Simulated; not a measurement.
# Pulling apart: apex to apex contact, between Ir (111) faces with pyramids, part 6 of 6

Aim: conductance and force as the electrodes are drawn apart.

DFT PBE, plane waves, PAW; relaxation of a junction, electrodes held but for their tips (the session's first sound run).

So far, conductance of the junction (G₀): step 3 (transmission, displacement -1 Å) 2.07; step 5 (displacement -0.7 Å) 1.76; step 7 (displacement -0.4 Å) 1.44; step 9 (displacement -0.1 Å) 1.24; step 11 (displacement 0.3 Å) 1.01.

## (14) Transmission, displacement 0.7 Å

This step: DFT PBE, plane waves, PAW; transmission of a junction between electrodes.

The transmission is computed for this geometry in the same way.

input.yaml reads:

```yaml
crystal:
  lattice:
    - [8.2095097296, 0.0, 0.0]
    - [4.1047548648, 7.1096439784, 0.0]
    - [0.0, 0.0, 22.9591544189]
  atoms:
    - { symbol: Ir, position: [0.722222222, 0.722222222, 0.0] }
    - { symbol: Ir, position: [0.722222222, 0.055555556, 0.0] }
    - { symbol: Ir, position: [0.722222222, 0.388888889, 0.0] }
    - { symbol: Ir, position: [0.055555556, 0.722222222, 0.0] }
    - { symbol: Ir, position: [0.0555555557, 0.0555555557, 0.0] }
    - { symbol: Ir, position: [0.0555555557, 0.3888888887, 0.0] }
    - { symbol: Ir, position: [0.388888889, 0.722222222, 0.0] }
    - { symbol: Ir, position: [0.3888888887, 0.0555555557, 0.0] }
    - { symbol: Ir, position: [0.388888889, 0.388888889, 0.0] }
    - { symbol: Ir, position: [0.8333333333, 0.8333333333, 0.097318285] }
    - { symbol: Ir, position: [0.833333333, 0.166666667, 0.097318285] }
    - { symbol: Ir, position: [0.833333333, 0.5, 0.097318285] }
    - { symbol: Ir, position: [0.166666667, 0.833333333, 0.097318285] }
    - { symbol: Ir, position: [0.1666666667, 0.1666666667, 0.097318285] }
    - { symbol: Ir, position: [0.166666667, 0.5, 0.097318285] }
    - { symbol: Ir, position: [0.5, 0.833333333, 0.097318285] }
    - { symbol: Ir, position: [0.5, 0.166666667, 0.097318285] }
    - { symbol: Ir, position: [0.5, 0.5, 0.097318285] }
    - { symbol: Ir, position: [0.9444444443, 0.9444444443, 0.19463657] }
    - { symbol: Ir, position: [0.944444444, 0.277777778, 0.19463657] }
    - { symbol: Ir, position: [0.9444444443, 0.6111111113, 0.19463657] }
    - { symbol: Ir, position: [0.277777778, 0.944444444, 0.19463657] }
    - { symbol: Ir, position: [0.277777778, 0.277777778, 0.19463657] }
    - { symbol: Ir, position: [0.277777778, 0.611111111, 0.19463657] }
    - { symbol: Ir, position: [0.6111111113, 0.9444444443, 0.19463657] }
    - { symbol: Ir, position: [0.611111111, 0.277777778, 0.19463657] }
    - { symbol: Ir, position: [0.611111111, 0.611111111, 0.19463657] }
    - { symbol: Ir, position: [0.3965976168, 0.3965976168, 0.2864914185] }
    - { symbol: Ir, position: [0.7068047664, 0.3965976168, 0.2864914185] }
    - { symbol: Ir, position: [0.3965976168, 0.7068047664, 0.2864914185] }
    - { symbol: Ir, position: [0.5, 0.5, 0.3768207195] }
    - { symbol: Ir, position: [0.5, 0.5, 0.5258609944] }
    - { symbol: Ir, position: [0.6034023832, 0.6034023832, 0.6161902954] }
    - { symbol: Ir, position: [0.2931952336, 0.6034023832, 0.6161902954] }
    - { symbol: Ir, position: [0.6034023832, 0.2931952336, 0.6161902954] }
    - { symbol: Ir, position: [0.388888889, 0.388888889, 0.708045144] }
    - { symbol: Ir, position: [0.388888889, 0.722222222, 0.708045144] }
    - { symbol: Ir, position: [0.3888888887, 0.0555555557, 0.708045144] }
    - { symbol: Ir, position: [0.722222222, 0.388888889, 0.708045144] }
    - { symbol: Ir, position: [0.722222222, 0.722222222, 0.708045144] }
    - { symbol: Ir, position: [0.722222222, 0.055555556, 0.708045144] }
    - { symbol: Ir, position: [0.0555555557, 0.3888888887, 0.708045144] }
    - { symbol: Ir, position: [0.055555556, 0.722222222, 0.708045144] }
    - { symbol: Ir, position: [0.0555555557, 0.0555555557, 0.708045144] }
    - { symbol: Ir, position: [0.5, 0.5, 0.805363429] }
    - { symbol: Ir, position: [0.5, 0.833333333, 0.805363429] }
    - { symbol: Ir, position: [0.5, 0.166666667, 0.805363429] }
    - { symbol: Ir, position: [0.833333333, 0.5, 0.805363429] }
    - { symbol: Ir, position: [0.8333333333, 0.8333333333, 0.805363429] }
    - { symbol: Ir, position: [0.833333333, 0.166666667, 0.805363429] }
    - { symbol: Ir, position: [0.166666667, 0.5, 0.805363429] }
    - { symbol: Ir, position: [0.166666667, 0.833333333, 0.805363429] }
    - { symbol: Ir, position: [0.1666666667, 0.1666666667, 0.805363429] }
    - { symbol: Ir, position: [0.611111111, 0.611111111, 0.902681714] }
    - { symbol: Ir, position: [0.6111111113, 0.9444444443, 0.902681714] }
    - { symbol: Ir, position: [0.611111111, 0.277777778, 0.902681714] }
    - { symbol: Ir, position: [0.9444444443, 0.6111111113, 0.902681714] }
    - { symbol: Ir, position: [0.9444444443, 0.9444444443, 0.902681714] }
    - { symbol: Ir, position: [0.944444444, 0.277777778, 0.902681714] }
    - { symbol: Ir, position: [0.277777778, 0.611111111, 0.902681714] }
    - { symbol: Ir, position: [0.277777778, 0.944444444, 0.902681714] }
    - { symbol: Ir, position: [0.277777778, 0.277777778, 0.902681714] }
kpoints:
  mp_grid: { grid: [4, 4, 1] }
scf:
  occupations: { method: fermi_dirac, width: 0.1 }
hamiltonian:
  xc: pbe
output:
  transmission:
    leads: [[53, 0]]
    e_range: [-0.28, 0.28]
    de: 0.035
    kmesh: [4, 4]
  write_potential: true
  write_density: true
  volumetric_format: npy
```

Started as:

```console
$ dft run input.yaml --threads 8 --pin off --max-ram 20480MiB --backend cpu --events-out ev --progress --plain --runs-dir out
```

Numbers of over 12 decimals in the logs are rounded to 6 here.

The program printed:

```text
[...]
Crystal: 62 atoms, lattice volume = 1340.050 Å³
Basis set: ecut = 420 eV, 26171 PW (Γ)
Bands: 633, of which v1, the nominal top of the filled ones, is band 527 counted from 1 (526 counted from 0)
Symmetry: 12 space group operations
[...]
k-points: 4 of 16
[...]
--- Transmission ---
  basis      : 511 plane waves across, 40 finite elements along
  points     : 4, standing for a mesh of 4 x 4
[...]
filled         : 33.5 meV under the level at which it is neutral
    channels       : 1.325000e1 a spin
[...]
junction   : crystal 0 to crystal 0, -0.42 to 20.31 Å
    transmission   : 9.964447e-1 a spin
[...]
resistance     : 7.1336e-3 Ω µm² beyond half of each lead's own
[key lines of the parts left out:]
SCF converged after 11 iterations
Free energy (F): -739962.850640 eV
Fermi energy:    15.043885 eV
```

It took 32 min on 8 threads of Arm Neoverse N1, shared host; peak memory 12 GiB.

The conductance is 0.977 G₀. The conductance is 0.97 times that of the last run that gave one. The lead's Hamiltonian steps by 34.1 meV, which the program calls too much for a lead. The largest term of the program's error estimate is 11 %, from band edges of the leads and from resonances.

## (15) Side by side

Times are for 8 threads of Arm Neoverse N1, shared host. The series side by side:

```tsv
no.	displacement (Å)	conductance at 300 K (G₀)	time	memory (GiB)
1	-1	2.074	28 min	12
2	-0.7	1.756	30 min	12
3	-0.4	1.442	26 min	12
4	-0.1	1.238	28 min	12
5	0.3	1.012	29 min	12
6	0.7	0.9772	32 min	12
```

The runs together. Transmission against energy, zero at the Fermi level:

```tsv
energy (eV)	-1	-0.7	-0.4	-0.1	0.3	0.7
-0.280	2.00	1.56	1.27	1.11	0.946	0.956
-0.245	1.81	1.38	1.14	0.999	0.869	0.934
-0.210	1.72	1.32	1.10	0.967	0.830	0.931
-0.175	1.70	1.31	1.09	0.968	0.811	0.918
-0.140	1.76	1.34	1.13	0.945	0.833	0.941
-0.105	1.81	1.38	1.15	0.959	0.860	0.956
-0.070	1.90	1.43	1.14	0.988	0.901	0.980
-0.035	2.06	1.49	1.19	1.03	0.964	1.00
0.000	2.13	1.76	1.34	1.12	1.02	0.996
0.035	2.14	1.99	1.65	1.36	1.07	0.959
0.070	2.00	2.19	2.10	1.67	1.11	0.913
0.105	2.03	2.15	2.24	2.01	1.08	0.905
0.140	2.08	2.07	1.99	1.94	1.06	0.829
0.175	2.06	1.97	1.89	1.84	1.40	0.838
0.210	2.05	2.03	2.00	1.97	1.53	1.16
0.245	2.05	1.98	1.90	1.84	1.40	1.02
0.280	1.83	1.80	1.81	1.88	1.77	1.11
```

## (16) Outcome

| Item | Value |
| --- | --- |
| conductance at -1.0 Å | 2.07 G₀ |
| conductance at -0.7 Å | 1.76 G₀ |
| conductance at -0.4 Å | 1.44 G₀ |
| conductance at -0.1 Å | 1.24 G₀ |
| conductance at 0.3 Å | 1.01 G₀ |
| conductance at 0.7 Å | 0.977 G₀ |
| largest mean force between two steps, from the relaxed energies | 2.49 nN |

What this shows: Along the trace the conductance goes from 2.07 G₀ to 0.977 G₀. The mean force, from the relaxations' energies at zero smearing, peaks at 2.49 nN between -0.1 and 0.3 Å, and it has not fallen to half of that by the last step, so the contact still bears load. Only 8 atoms are free, and every relaxation keeps 12 symmetry operations or more, which bars some slips and sideways moves. On the relaxations' thin mesh such forces are good to some tenths of a nN. Each step is relaxed from the one before without thermal motion; a real trace also samples thermal rearrangements. Transport is coherent and elastic here: the atoms are frozen, so scattering by vibrations plays no part. The free region is short: held atoms still bear up to 1.9 eV/Å after a relaxation. Spin-orbit coupling is left out, which matters for the bands of heavy atoms. In 6 runs the program finds the step of the lead's Hamiltonian too large, so longer leads may change the transmission. One term of the program's error estimate for a conductance, of a junction or of the perfect wire, reaches 52 % in this session. A junction with open d shells ran without spin, and none was tried there; atoms at the junction may want a moment.

[Logs are printed without paths, hosts, clocks, repeated set-up lines and the standing remarks that a program may print on its own settings, such as how far it seeks lower states.]

[Hosts, paths, dates, database ids (printed as entryN), source tags and the programs' standing remarks are cut or masked in the printed files.]
